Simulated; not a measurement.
# SiC/Be2C/ZrB2: a contact from a semiconductor to a metal, part 2 of 6

Wanted: barrier heights, local density of states and T(E) for SiC/Be2C/ZrB2. The semiconductor is SiC zinc blende(111), undoped, with its far face capped by hydrogen, and the metal is ZrB2 AlB2(0001), with Be2C fluorite(111) between them (whole trilayers). After relaxation the nearest pair at the metal is Zr–Be at 2.60 Å, at a slant. The common net has a side of 3.097 Å, which strains the semiconductor by +0.0 %, the layer between by +1.1 % and the metal by -2.6 %, against typed lattice constants near PBE's. The first steps treat the bulk crystals alone.

PBE DFT, plane waves, PAW files (the session's first sound run).

So far. Step 2 (Layer spacing of the electrode, 6 atoms, electrode SiC …): Little changed from the start: no atom moved by 0.005 Å and no cell edge by 0.1 %.

**3. The strained electrode, 3 atoms, electrode ZrB2 AlB2(0001)**

System of this step: ZrB2. It takes space group P6/mmm (No. 191, hexagonal). Conventional cell: a = 3.097 Å, b = 3.097 Å, c = 3.615 Å, α = 90.00°, β = 90.00°, γ = 120.00°. Nearest to Zr lie 12 B at 2.54 Å. Nearest to B lie 3 B at 1.79 Å and 6 Zr at 2.54 Å. Farther neighbours are not listed.

The electrode is held to the junction's net and relaxed along the normal; its spacing is used for the ideal lead layers.

input.yaml

```yaml
crystal:
  lattice:
    - [3.097, 0.0, 0.0]
    - [-1.5485, 2.6820806755, 0.0]
    - [0.0, 0.0, 3.6148600629]
  atoms:
    - { symbol: Zr, position: [0.0, 0.0, 0.0] }
    - { symbol: B, position: [0.3333333333, 0.6666666667, 0.5] }
    - { symbol: B, position: [0.6666666667, 0.3333333333, 0.5] }
kpoints:
  mp_grid: { grid: [12, 12, 9] }
scf:
  occupations: { method: fermi_dirac, width: 0.1 }
  max_iter: 150
hamiltonian:
  xc: pbe
relax:
  f_tol: 0.01
  max_steps: 40
  cell: { fix: [a, b, angles] }
```

Started as:

```
dft run input.yaml --threads 4 --pin off --max-ram 12288MiB --backend cpu --events-out ev --progress --plain --runs-dir out
```

Numbers of over 12 decimals in the logs are rounded to 6 here.

The log of the run:

```text
[...]
Crystal: 3 atoms, lattice volume = 30.026 Å³
Basis set: ecut = 420 eV, 565 PW (Γ), exchange–correlation on 48×48×50 points (8 copies of the dense FFT grid, shifted against one another)
Bands: 13, of which v1, the nominal top of the filled ones, is band 9 counted from 1 (8 counted from 0)
Symmetry: 24 space group operations
[...]
k-points: 95 of 1296
[...]
SCF iter   1: F=—  HF=-4498.665194 eV  |F-HF|=—  |Δ(HF+E_count)|=         —  Δρ=1.19e-3  dr2=1.95e-4  ethr=1.77e-3  ⟨swp⟩=4.8  Hψ=6043  notcnv=0
[...]
SCF iter   6: F=-4498.665201 eV  HF=-4498.665201 eV  |F-HF|=3.34e-9  |Δ(HF+E_count)|=   8.41e-9  Δρ=4.64e-6  dr2=4.42e-9  ethr=1.91e-10  ⟨swp⟩=1.5  Hψ=3828  notcnv=0
SCF 1 converged in 6 iterations: F = -4498.665201 eV  dr2 = 4.42e-9
[...]
relax step   1: F+E_penalty+E_count = -4498.66520131 eV  Δ(F+E_penalty+E_count) = +0.000e0 eV  max|allowed force component| = 1.480e-16 eV/Å  Δτ_max = 0.0000 Å  P = +7.610 GPa  Ω = 30.026 Å³  fix = [a, b, alpha, beta, gamma]  reactions: a +13.022, b +13.022 GPa  (6 SCF iters, dr2 threshold 1.00e-7 eV, accepted)
Crystal: 3 atoms, lattice volume = 29.646 Å³
Basis set: ecut = 420 eV, 563 PW (Γ), exchange–correlation on 48×48×50 points (8 copies of the dense FFT grid, shifted against one another)
[...]
SCF iter   6: F=-4498.666447 eV  HF=-4498.666447 eV  |F-HF|=3.64e-12  |Δ(HF+E_count)|=  7.28e-12  Δρ=2.33e-7  dr2=1.28e-11  ethr=1.59e-12  ⟨swp⟩=1.0  Hψ=3658  notcnv=0
SCF 2 converged in 6 iterations: F = -4498.666447 eV  dr2 = 1.28e-11
relax step   2: F+E_penalty+E_count = -4498.66644748 eV  Δ(F+E_penalty+E_count) = -1.246e-3 eV  max|allowed force component| = 4.348e-16 eV/Å  Δτ_max = 0.0000 Å  P = +10.800 GPa  Ω = 29.646 Å³  energy of the carried Pulay correction = +5.106e-4 eV  fix = [a, b, alpha, beta, gamma]  reactions: a +14.864, b +14.864 GPa  (6 SCF iters, dr2 threshold 3.00e-7 eV, accepted)
Crystal: 3 atoms, lattice volume = 29.819 Å³
[...]
SCF iter   6: F=-4498.667614 eV  HF=-4498.667614 eV  |F-HF|=2.73e-12  |Δ(HF+E_count)|=  1.36e-11  Δρ=1.09e-7  dr2=3.21e-12  ethr=1.00e-12  ⟨swp⟩=1.0  Hψ=2907  notcnv=0
SCF 3 converged in 6 iterations: F = -4498.667614 eV  dr2 = 3.21e-12
relax step   3: F+E_penalty+E_count = -4498.66761437 eV  Δ(F+E_penalty+E_count) = -1.167e-3 eV  max|allowed force component| = 3.022e-16 eV/Å  Δτ_max = 0.0000 Å  P = +9.321 GPa  Ω = 29.819 Å³  energy of the carried Pulay correction = +2.780e-4 eV  fix = [a, b, alpha, beta, gamma]  reactions: a +14.010, b +14.010 GPa  (6 SCF iters, dr2 threshold 3.00e-7 eV, accepted)
[...]
relax step   4: F+E_penalty+E_count = -4498.66762000 eV  Δ(F+E_penalty+E_count) = -5.626e-6 eV  max|allowed force component| = 6.785e-17 eV/Å  Δτ_max = 0.0000 Å  P = +9.352 GPa  Ω = 29.815 Å³  energy of the carried Pulay correction = +2.829e-4 eV  fix = [a, b, alpha, beta, gamma]  reactions: a +14.028, b +14.028 GPa  (6 SCF iters, dr2 threshold 8.47e-9 eV, accepted)
Basis set: ecut = 420 eV, 563 PW (Γ), exchange–correlation on 48×48×48 points (8 copies of the dense FFT grid, shifted against one another)
[...]
SCF iter   8: F=-4498.667361 eV  HF=-4498.667361 eV  |F-HF|=0.00e0  |Δ(HF+E_count)|=    0.00e0  Δρ=2.71e-10  dr2=2.31e-17  ethr=1.00e-12  ⟨swp⟩=2.0  Hψ=3220  notcnv=0
SCF 5 converged in 8 iterations: F = -4498.667361 eV  dr2 = 2.31e-17
relax step   5: F+E_penalty+E_count = -4498.66736117 eV  Δ(F+E_penalty+E_count) = +2.588e-4 eV  max|allowed force component| = 7.401e-17 eV/Å  Δτ_max = 0.0000 Å  P = +9.341 GPa  Ω = 29.815 Å³  fix = [a, b, alpha, beta, gamma]  reactions: a +14.022, b +14.022 GPa  stress off target by 2.06e-2 GPa on what of the cell is left free  SCF on the basis re-selected at this cell (its energy is not comparable with the rows above)  (8 SCF iters)
basis re-selected at this cell: Δ(F+E_penalty+E_count) = +2.588e-4 eV, ΔP = -0.010 GPa vs the last step (what re-selecting the basis moved, of the pressure what is left beyond the Pulay correction that the steps carried, after the strain that the cell walked since its last selection, with what the two solves' SCF thresholds leave and, on support functions, any second-order correction that the steps lacked; it is no measure of the basis error at this ecutwfc). The dense FFT grid was sized anew with the basis: this SCF ran on 24×24×24 points, the steps before it on 24×24×25, so part of this shift can come from that change (see relax.cell in the input reference). [rest of the remark cut]
SCF converged after 8 iterations
Free energy (F): -4498.667361 eV
[...]
Internal energy: -4498.659411 eV  (E = F + TS)
E sigma→0 (E₀):  -4498.663386 eV
Entropy (-TS):   -0.007950 eV (-2.650 meV/atom)
Fermi energy:    16.317348 eV
[...]
--- Stress (GPa, compression-positive) ---
       14.022337       0.000000      -0.000000
       -0.000000      14.022337      -0.000000
       -0.000000      -0.000000      -0.020563
  P = ⅓ Tr σ = 9.3414 GPa (93.414 kbar)
--- Relaxed structure (4 steps of the walk, 4 accepted, 1 SCFs on fresh bases) ---
[...]
cell:  # Å, volume = 29.8152 Å³
    - [3.097000, 0, 0]
    - [-1.548500, 2.682081, 0]
    - [0, 0, 3.589417]
  atoms:
    - { symbol: Zr, position: [0, 0, 0.0] }
    - { symbol: B, position: [0.333333, 0.666667, 0.500000] }
    - { symbol: B, position: [0.666667, 0.333333, 0.500000] }
```

The job ended after 2.7 s (4 threads of Intel Xeon Platinum 8488C (Sapphire Rapids), shared host; peak memory 0.43 GiB).

Step by step:

```
step  energy less that of the first step (eV)  largest force component (eV/Å)  pressure (GPa)  volume (Å³)
   1                                   0.0000                          0.0000            7.61        30.03
   2                                  -0.0012                          0.0000           10.80        29.65
   3                                  -0.0024                          0.0000            9.32        29.82
   4                                  -0.0024                          0.0000            9.35        29.82
  5*                                  -0.0022                          0.0000            9.34        29.82
```

Relaxation steps marked * repeat the geometry before them on a plane-wave basis chosen anew for their cell, so energy and pressure can jump there.

The run keeps the 24 symmetry operations that it works with, so distortions that break them were not tested.

```
conventional cell, symmetrised  before  after  change
                         a (Å)   3.097  3.097  -0.0 %
                         b (Å)   3.097  3.097  -0.0 %
                         c (Å)   3.615  3.589  -0.7 %
              volume (Å³/atom)   10.01   9.94  -0.7 %
```

The relaxed structure:

```xyz
3
Lattice="3.0970 0.0000 0.0000 -1.5485 2.6821 0.0000 0.0000 0.0000 3.5894" Properties=species:S:1:pos:R:3 pbc="T T T"
Zr    0.0000    0.0000    0.0000
B     0.0000    1.7881    1.7947
B     1.5485    0.8940    1.7947
```

Numbers from this step:

* free energy: -4498.6674 eV
* Fermi energy: 16.32 eV
* pressure: 9.341 GPa

The cell shrank by 0.7 % in volume.

(Part 2 of 6 ends here.)

[Logs are printed without paths, hosts, clocks, repeated set-up lines and the standing remarks that a program may print on its own settings, such as how far it seeks lower states.]

[Hosts, paths, dates, database ids (printed as entryN), source tags and the programs' standing remarks are cut or masked in the printed files.]
